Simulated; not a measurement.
**From PBE to G0W0: AlN (honeycomb monolayer)**

The cell holds 2 atoms: 1 Al and 1 N. Cell: a = 3.126 Å, b = 3.126 Å, c = 23.200 Å, α = 90.0°, β = 90.0°, γ = 120.0°. Vacuum lies along c.

```xyz
2
Lattice="3.1265 0.0000 0.0000 -1.5632 2.7076 0.0000 0.0000 0.0000 23.2000" Properties=species:S:1:pos:R:3
Al    0.0000    1.8051   11.6000
N     1.5632    0.9025   11.6000
```

| Quantity | Value |
| --- | --- |
| method | DFT, PBE, plane waves, PAW; PAW set soft_1 (and 1 further level or step) |
| program | unnamed code |
| settings of one run | cutoff 420 eV, 9×9×1 k-mesh, smearing width 0.02 eV, PAW set soft 1 |
| cost | 2 runs, 93 s in all on 4 threads of Arm Neoverse V1, shared host (the runs of this entry) |
| notes | The program’s warnings: structure snapped to symmetry and xc potential rough in thin density. The structure was relaxed with PBE. From 66 bands and 27 eV to 703 bands and 135 eV the gap moves by 5.448 − 4.962 = +0.486 eV (rung by rung 4.962, 5.081, 5.309, 5.448 eV); bands and screening cutoff rise together, so their parts are not told apart. A line in one over the bands through the two highest rungs gives 5.448 + (5.448 − 5.309) × 384 / (703 − 384) = 5.615 eV, and through the pair below 5.309 + (5.309 − 5.081) × 180 / (384 − 180) = 5.510 eV. The two differ by 0.105 eV, not under the 0.030 eV asked, so the law does not hold well over these rungs and the limit is not known. |
| PBE gap over mesh and path | 2.906 eV, from k = (0.333, 0.333, 0.000) to k = Γ |
| G0W0@PBE gap over all 7 irreducible mesh points | 5.309 eV, from k = (0.333, 0.333, 0.000) to k = Γ |
| GW settings | 6×6×1 mesh, 380 empty bands, screening to 90 eV, PAW set soft_1 files |
| known limits | finite bands, screening cutoff and k mesh; no spin-orbit coupling in G0W0; screening cutoff under 40 eV in some runs; crude mesh |

Over all 7 irreducible mesh points the G0W0 gap is 5.309 eV, from k = (0.333, 0.333, 0.000) to k = Γ. The PBE gap of this run on the mesh is 2.905 eV. The two states that bound the G0W0 gap lie that far apart at the start, so the correction of the gap is 5.309 − 2.905 = +2.404 eV. The valence state moves by −6.714 − (−5.317) = −1.397 eV and the conduction state by −1.404 − (−2.412) = +1.008 eV, on the run's own scale; with 66 bands the edge states move by −0.996 and +1.062 eV, so the split between the edges depends on the bands and cutoff.

[Paths, hosts, dates, memory and timing lines, banners, echoed tables and standing remarks are left out of the program output.]

[Logs are printed without paths, hosts, clocks, repeated set-up lines and the standing remarks that a program may print on its own settings, such as how far it seeks lower states.]

[Runs of the session that timed out or met a known fault of the program may be left out.]

[Cells called generated may have been cut or substituted from an entry of the Crystallography Open Database or the Materials Project.]

[Hosts, paths, dates, database ids (printed as entryN), source tags and the programs' standing remarks are cut or masked in the printed files.]
